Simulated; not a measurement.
**Mg on Mg(0001): change of the work function**

How does Mg on the fcc site change the work function of Mg(0001) as the layer fills?

Method: plane-wave DFT, PBE, built-in PAW.

## (1) Set-up

The cell holds 4 atoms: 4 Mg. Its edges and angles: a = 3.210 Å, b = 3.210 Å, c = 25.820 Å, α = 90.0°, β = 90.0°, γ = 60.0°. Vacuum lies along c.

Coordinates:

```cif
data_structure
_symmetry_space_group_name_H-M 'P 1'
_symmetry_Int_Tables_number 1
_cell_length_a 3.2100
_cell_length_b 3.2100
_cell_length_c 25.8196
_cell_angle_alpha 90.000
_cell_angle_beta 90.000
_cell_angle_gamma 60.000
_cell_volume 230.40
loop_
_atom_site_label
_atom_site_type_symbol
_atom_site_fract_x
_atom_site_fract_y
_atom_site_fract_z
_atom_site_occupancy
Mg1 Mg 0.66667 0.66667 0.34857 1
Mg2 Mg 0.00000 0.00000 0.44952 1
Mg3 Mg 0.66667 0.66667 0.55048 1
Mg4 Mg 0.00000 0.00000 0.65143 1
```

## (2) The clean slab

The bare slab comes first, as the zero from which every change is counted. The two lowest layers are held at bulk places and the upper ones relax. The dipole correction removes the false field that a one-sided slab makes across the periodic vacuum, so each face gets a flat vacuum level of its own.

input.yaml reads:

```yaml
crystal:
  lattice:
    - [3.21, 0.0, 0.0]
    - [1.605, 2.7799415461, 0.0]
    - [0.0, 0.0, 25.81956]
  atoms:
    - { symbol: Mg, position: [0.6666666667, 0.6666666667, 0.3485729424] }
    - { symbol: Mg, position: [0.0, 0.0, 0.4495243141] }
    - { symbol: Mg, position: [0.6666666667, 0.6666666667, 0.5504756859] }
    - { symbol: Mg, position: [0.0, 0.0, 0.6514270576] }
kpoints:
  mp_grid: { grid: [12, 12, 1] }
hamiltonian:
  xc: pbe
scf:
  occupations: { method: fermi_dirac, width: 0.1 }
  convergence: { dr2_threshold: 1.0e-08 }
efield:
  axis: 3
  dipole_correction: true
  ramp_position: 0.97
  ramp_width: 0.06
relax:
  f_tol: 0.02
  max_steps: 60
  constraints: [{ sites: [0, 1] }]
output:
  write_potential: true
  write_density: true
  volumetric_format: npy
```

Launch:

```
$ dft run input.yaml --threads 4 --pin off --max-ram 16384MiB --backend cpu --events-out ev --progress --plain --runs-dir out
```

Numbers of over 12 decimals in the logs are rounded to 6 here.

Log:

```text
Engine: dft, aarch64-unknown-linux-gnu
Pseudopotentials: kind: paw
Pseudopotential: Mg, paw, valence charge 10, recommended cutoff 420 eV (normal), Mg.paw
Functional definition: PBE
  parameter kappa = 0.804
  parameter beta = 0.066725
  exchange = pbe_x(kappa = kappa, mu = beta*pi^2/3)
  correlation = pbe_c(beta = beta)
Crystal: 4 atoms, lattice volume = 230.404 Å³
Basis set: ecut = 420 eV, 4575 PW (Γ), exchange–correlation on 48×48×360 points (8 copies of the dense FFT grid, shifted against one another)
Bands: 24, of which v1, the nominal top of the filled ones, is band 20 counted from 1 (19 counted from 0)
Symmetry: 6 space group operations
k-points: 19 of 144 (time reversal used)
Non-local potential: Mg, projectors of the file, l = 0: 3, l = 1: 2, l = 2: 1
PAW form: soft (Blöchl's): semilocal exchange-correlation on the pseudo side does not see the compensation charge
PAW one-centre angular grid: Mg, 110 points (default); XC on 64 Gauss nodes
Initial density: superposition of atomic densities (neutral atoms: chi_scale 0, normalization atom), corrected by the library's trained network
Initial wavefunctions: pseudopotential atomic-orbital guess
Functional: x = pbe(κ = 0.804, μ = 0.219515), c = pbe(β = 0.066725)
SCF iter   1: F=—  HF=-7694.613554 eV  |F-HF|=—  |Δ(HF+E_count)|=         —  Δρ=7.47e-4  dr2=5.39e-3  ethr=1.77e-3  p=0.000 e·Å  D=2.46e-14 V/Å  ΔV_dip=-0.00 eV  dr2_dipole=1.19e-8  V_vac-E_F(+/−)=3.79/3.79 eV  ⟨swp⟩=8.1  Hψ=2477  notcnv=0
efield: sawtooth ramp at fractional position 0.9700 (set: `efield.ramp_position`, or a place that a band, a saddle search or an elastic batch's reference lends), width 0.0600; the density the first Hamiltonian is built on has a dipole p = 0.000 e·Å; the dipole correction subtracts the counter field D = 2.46e-14 V/Å, which shifts the + side's vacuum level by -0.00 eV against the − side's; the planar-averaged density in the ramp window peaks in size at 1.5e-5 e/Å³
preconditioner: auto → LDOS  [metal: Δε(μ)=0.163 eV  Ē_g=4.548 eV  σ=0.100 eV  W_gap=0.39  n_scr=16 (ndim 8)  ℏωp=6.9 eV  f_vac=0.528  D(μ)=2.23/eV (n_scr^D=10)  β→1.0]
SCF iter   2: F=—  HF=-7694.613895 eV  |F-HF|=—  |Δ(HF+E_count)|=   3.41e-4  Δρ=2.82e-4  dr2=3.90e-4  ethr=1.35e-5  p=0.000 e·Å  D=1.21e-5 V/Å  ΔV_dip=-0.00 eV  dr2_dipole=1.36e-8  V_vac-E_F(+/−)=3.82/3.82 eV  ⟨swp⟩=2.1  Hψ=706  notcnv=0
SCF iter   3: F=—  HF=-7694.613927 eV  |F-HF|=—  |Δ(HF+E_count)|=   3.18e-5  Δρ=9.30e-5  dr2=4.23e-5  ethr=9.74e-7  p=-0.000 e·Å  D=-5.78e-8 V/Å  ΔV_dip=0.00 eV  dr2_dipole=1.56e-10  V_vac-E_F(+/−)=3.80/3.80 eV  ⟨swp⟩=2.3  Hψ=617  notcnv=0
SCF iter   4: F=—  HF=-7694.613950 eV  |F-HF|=—  |Δ(HF+E_count)|=   2.27e-5  Δρ=2.68e-5  dr2=4.91e-6  ethr=1.06e-7  p=-0.000 e·Å  D=-1.87e-7 V/Å  ΔV_dip=0.00 eV  dr2_dipole=4.57e-11  V_vac-E_F(+/−)=3.79/3.79 eV  ⟨swp⟩=2.0  Hψ=527  notcnv=0
SCF iter   5: F=—  HF=-7694.613928 eV  |F-HF|=—  |Δ(HF+E_count)|=   2.16e-5  Δρ=6.90e-6  dr2=4.91e-7  ethr=1.23e-8  p=-0.000 e·Å  D=-1.87e-7 V/Å  ΔV_dip=0.00 eV  dr2_dipole=4.51e-11  V_vac-E_F(+/−)=3.79/3.79 eV  ⟨swp⟩=2.1  Hψ=509  notcnv=0
SCF iter   6: F=—  HF=-7694.613928 eV  |F-HF|=—  |Δ(HF+E_count)|=   2.89e-7  Δρ=1.60e-6  dr2=2.03e-8  ethr=1.23e-9  p=-0.000 e·Å  D=-9.95e-8 V/Å  ΔV_dip=0.00 eV  dr2_dipole=1.03e-12  V_vac-E_F(+/−)=3.79/3.79 eV  ⟨swp⟩=2.0  Hψ=530  notcnv=0
SCF iter   7: F=-7694.613928 eV  HF=-7694.613928 eV  |F-HF|=7.70e-10  |Δ(HF+E_count)|=   7.81e-9  Δρ=3.80e-7  dr2=3.37e-10  ethr=2.50e-11  p=-0.000 e·Å  D=-9.49e-9 V/Å  ΔV_dip=0.00 eV  dr2_dipole=6.65e-13  V_vac-E_F(+/−)=3.79/3.79 eV  ⟨swp⟩=8.7  Hψ=2636  notcnv=0
SCF 1 converged in 7 iterations: F = -7694.613928 eV  dr2 = 3.37e-10
  greatest PAW one-centre occupation: 1.000 electrons in one spin orbital (limit 2), on the Mg atom at site 2 (counted from 0), in its partial waves of l = 0
relax step   1: F+E_penalty+E_count = -7694.61392834 eV  Δ(F+E_penalty+E_count) = +0.000e0 eV  max|allowed force component| = 4.415e-2 eV/Å  Δτ_max = 0.0000 Å  (7 SCF iters, accepted)
Initial density: handed on by an earlier stage of this run
Initial wavefunctions: those handed on with the density
iter 1 solved again at ethr=7.55e-6 eV; its pass at ethr=3.10e-3 eV (dr2=3.02e-3 eV) is discarded
SCF iter   1: F=—  HF=-7694.614720 eV  |F-HF|=—  |Δ(HF+E_count)|=         —  Δρ=2.19e-4  dr2=9.85e-4  ethr=7.55e-6  p=-0.000 e·Å  D=-2.58e-8 V/Å  ΔV_dip=0.00 eV  dr2_dipole=5.18e-5  V_vac-E_F(+/−)=3.79/3.79 eV  ⟨swp⟩=2.3  Hψ=1585  notcnv=0
efield: sawtooth ramp at fractional position 0.9700 (set: `efield.ramp_position`, or a place that a band, a saddle search or an elastic batch's reference lends), width 0.0600; the density the first Hamiltonian is built on has a dipole p = -0.000 e·Å; the dipole correction subtracts the counter field D = -2.58e-8 V/Å, which shifts the + side's vacuum level by +0.00 eV against the − side's; the planar-averaged density in the ramp window peaks in size at 3.7e-7 e/Å³
preconditioner: auto → LDOS  [metal: Δε(μ)=0.173 eV  Ē_g=4.535 eV  σ=0.100 eV  W_gap=0.41  n_scr=16 (ndim 8)  ℏωp=6.9 eV  f_vac=0.529  D(μ)=2.24/eV (n_scr^D=10)  β→1.0]
SCF iter   2: F=—  HF=-7694.614661 eV  |F-HF|=—  |Δ(HF+E_count)|=   5.90e-5  Δρ=7.35e-5  dr2=3.77e-5  ethr=2.46e-6  p=-0.000 e·Å  D=-6.75e-5 V/Å  ΔV_dip=0.00 eV  dr2_dipole=1.71e-6  V_vac-E_F(+/−)=3.79/3.79 eV  ⟨swp⟩=2.0  Hψ=503  notcnv=0
SCF iter   3: F=—  HF=-7694.614690 eV  |F-HF|=—  |Δ(HF+E_count)|=   2.95e-5  Δρ=2.08e-5  dr2=3.89e-6  ethr=9.43e-8  p=0.000 e·Å  D=9.60e-5 V/Å  ΔV_dip=-0.00 eV  dr2_dipole=1.73e-10  V_vac-E_F(+/−)=3.79/3.79 eV  ⟨swp⟩=2.0  Hψ=776  notcnv=0
SCF iter   4: F=—  HF=-7694.614664 eV  |F-HF|=—  |Δ(HF+E_count)|=   2.60e-5  Δρ=5.71e-6  dr2=4.02e-7  ethr=9.73e-9  p=0.000 e·Å  D=1.11e-4 V/Å  ΔV_dip=-0.00 eV  dr2_dipole=1.70e-8  V_vac-E_F(+/−)=3.79/3.79 eV  ⟨swp⟩=2.0  Hψ=522  notcnv=0
SCF iter   5: F=-7694.614664 eV  HF=-7694.614664 eV  |F-HF|=2.90e-9  |Δ(HF+E_count)|=   3.01e-8  Δρ=1.43e-6  dr2=7.83e-9  ethr=2.50e-11  p=0.000 e·Å  D=1.31e-4 V/Å  ΔV_dip=-0.00 eV  dr2_dipole=1.09e-9  V_vac-E_F(+/−)=3.79/3.79 eV  ⟨swp⟩=7.8  Hψ=2951  notcnv=0
SCF 2 converged in 5 iterations: F = -7694.614664 eV  dr2 = 7.83e-9
  greatest PAW one-centre occupation: 1.000 electrons in one spin orbital (limit 2), on the Mg atom at site 1 (counted from 0), in its partial waves of l = 0
relax step   2: F+E_penalty+E_count = -7694.61466413 eV  Δ(F+E_penalty+E_count) = -7.358e-4 eV  max|allowed force component| = 1.544e-2 eV/Å  Δτ_max = 0.0287 Å  (5 SCF iters, accepted)
NSCF: frozen V_eff on 19 k-points
the band table was solved once a step of the walk had ended and its energy, with any forces and stress, was formed, with the checks that follow a solve (2497 applications of the Hamiltonian). They found nothing against the state; the energy, forces and stress were not computed again (output.eigenvalues in the input reference)
WARN: The output density's exchange-correlation potential varies sharply where the density is thin. Do not read a vacuum level from v_tot or v_xc, or from such a field of the output density. On a cell that repeats whose density bears no net charge and no dipole along the vacuum's axis use v_es (v_loc + v_h of the components); under efield.dipole_correction with no amplitude use v_es + v_field, which holds any externa [...]
SCF converged after 5 iterations
Free energy (F): -7694.614664 eV
Harris-Foulkes:  -7694.614664 eV  (|F-HF|=2.90e-9)
Internal energy: -7694.543245 eV  (E = F + TS)
E sigma→0 (E₀):  -7694.578954 eV
Entropy (-TS):   -0.071420 eV (-17.855 meV/atom)
Fermi energy:    0.029478 eV
Dipole field:    D = 0.000172 V/Å  (p = 0.000219 e·Å, saw-weighted, corrected)
Work function:   Φ+ = 3.7873 eV   Φ− = 3.7918 eV
Levels:          The Fermi level and band energies are counted from a zero that moves with the ramp; work functions are not
--- Per-component energies (eV) ---
  E_band       = -1655.090313
  E_kinetic    = 297.500953
  E_local      = -32041.579238  (includes V_loc(G=0)·N_el)
  E_nonlocal   = 383.077103
  E_hartree    = 14982.417456
  E_xc         = -112.093321
  E_vxc        = -144.525410  (∫ρ·V_xc dr)
  E_paw        = -1170.697246  (= ΣΔE_a)
  E_vpaw       = -114.398191  (= ΣTr[D̂ρ^β])
  E_aug_tail   = -0.000015  (compensation charges beyond the density's cutoff)
  E_efield     = 0.000000  (sawtooth field / dipole correction)
  E_vefield    = -0.000058  (∫n·V_field dr)
  E_ewald      = 9966.831063
  E_smearing   = -0.071420  (= −TS)
  E_closure    = -0.000000  (closes the sum)
  Σ components = -7694.614664   (vs F -7694.614664, Δ=0.00e0)
--- Forces (eV/Å), atoms counted from 1 ---
  atom   1  Mg    -0.00000000     0.00000000    -0.04352536
  atom   2  Mg     0.00000000    -0.00000000     0.03942650
  atom   3  Mg    -0.00000000     0.00000000    -0.01135302
  atom   4  Mg     0.00000000    -0.00000000     0.01543563
  max |Σ_I F_I| component: 1.63e-5 eV/Å
--- Band table (eV; the first three rows and the last of 19) ---
  k-point 0: bands = [... 16 lower, -6.5118, -5.7358, -4.4563, -2.7079, -0.9499, 1.2324, 2.8336, 3.6962]
  k-point 1: bands = [... 16 lower, -6.3761, -5.6010, -4.3227, -2.5750, -0.8237, 1.3598, 2.9633, 3.8279]
  k-point 2: bands = [... 16 lower, -5.9704, -5.1979, -3.9232, -2.1781, -0.4451, 1.7374, 3.3475, 4.2198]
  k-point 18: bands = [... 16 lower, -0.2640, -0.2571, -0.2503, 0.4095, 0.4203, 0.4303, 1.5893, 2.1911]
--- Relaxed structure (2 steps of the walk, 2 accepted, 0 SCFs on fresh bases) ---
  F+E_penalty+E_count = -7694.61466413 eV   max|allowed force component| = 1.544e-2 eV/Å
  atoms:
    - { symbol: Mg, position: [0.666667, 0.666667, 0.348573] }
    - { symbol: Mg, position: [0.0, 0.0, 0.449524] }
    - { symbol: Mg, position: [0.666667, 0.666667, 0.550673] }
    - { symbol: Mg, position: [0, 0, 0.652538] }
```

The job ended after 3.9 s (4 threads of Arm Neoverse V1, shared host; peak memory 0.48 GiB; 15 s of CPU time).

Step by step:

| step | energy less that of the first step (eV) | largest force component (eV/Å) |
| --- | --- | --- |
| 1 | 0.0000 | 0.0442 |
| 2 | -0.0007 | 0.0154 |

Forces are held to the 6 operations that the run works with; a distortion that breaks them can't arise in this run.

The atoms that moved most (Å):

| atom | dx | dy | dz | length |
| --- | --- | --- | --- | --- |
| Mg4 | 0.000 | 0.000 | 0.029 | 0.029 |
| Mg3 | 0.000 | 0.000 | 0.005 | 0.005 |

The relaxed structure:

```xyz
4
Lattice="3.2100 0.0000 0.0000 1.6050 2.7799 0.0000 0.0000 0.0000 25.8196" Properties=species:S:1:pos:R:3
Mg    3.2100    1.8533    9.0000
Mg    0.0000    0.0000   11.6065
Mg    3.2100    1.8533   14.2181
Mg    0.0000    0.0000   16.8482
```

Numbers from this step:

```yaml
energy_at_zero_smearing: -7694.5790 eV
work_function_upper_face: 3.787 eV
dipole_along_the_normal: 2.19e-4 e·Å
```

Running mean over 2.60652 Å of the planar mean; the ramp of the sawtooth is left out. Electron's electrostatic potential energy less the Fermi level against z:

z (Å), electron's electrostatic potential energy less the Fermi level (eV) and a bar from the least value:
```
        4       3.79 ##############################
        5       3.78 ##############################
        6       3.64 #############################
        7       2.60 #########################
        8      -2.09 #######
        9      -4.02 
       10      -4.04 
       11      -4.01 
       12      -3.99 
       13      -3.98 
       14      -4.00 
       15      -3.95 
       16      -3.97 
       17      -3.95 
       18      -1.31 ##########
       19       2.90 ###########################
       20       3.68 ##############################
       21       3.78 ##############################
       22       3.79 ##############################
```

The relaxation took 2 steps and lowered the energy by 7.4e-4 eV; the largest force on the free atoms ends at 0.015 eV/Å.

The work function of the upper face is 3.79 eV.

(Part 1 of 4 ends here.)

[Logs are printed without paths, hosts, clocks, repeated set-up lines and the standing remarks that a program may print on its own settings, such as how far it seeks lower states.]

[Hosts, paths, dates, database ids (printed as entryN), source tags and the programs' standing remarks are cut or masked in the printed files.]

[Maps of the electrostatic potential energy from the program leave out the sawtooth potential of an applied field or a dipole correction, so their vacuum need not be flat; planar profiles and work functions include it.]
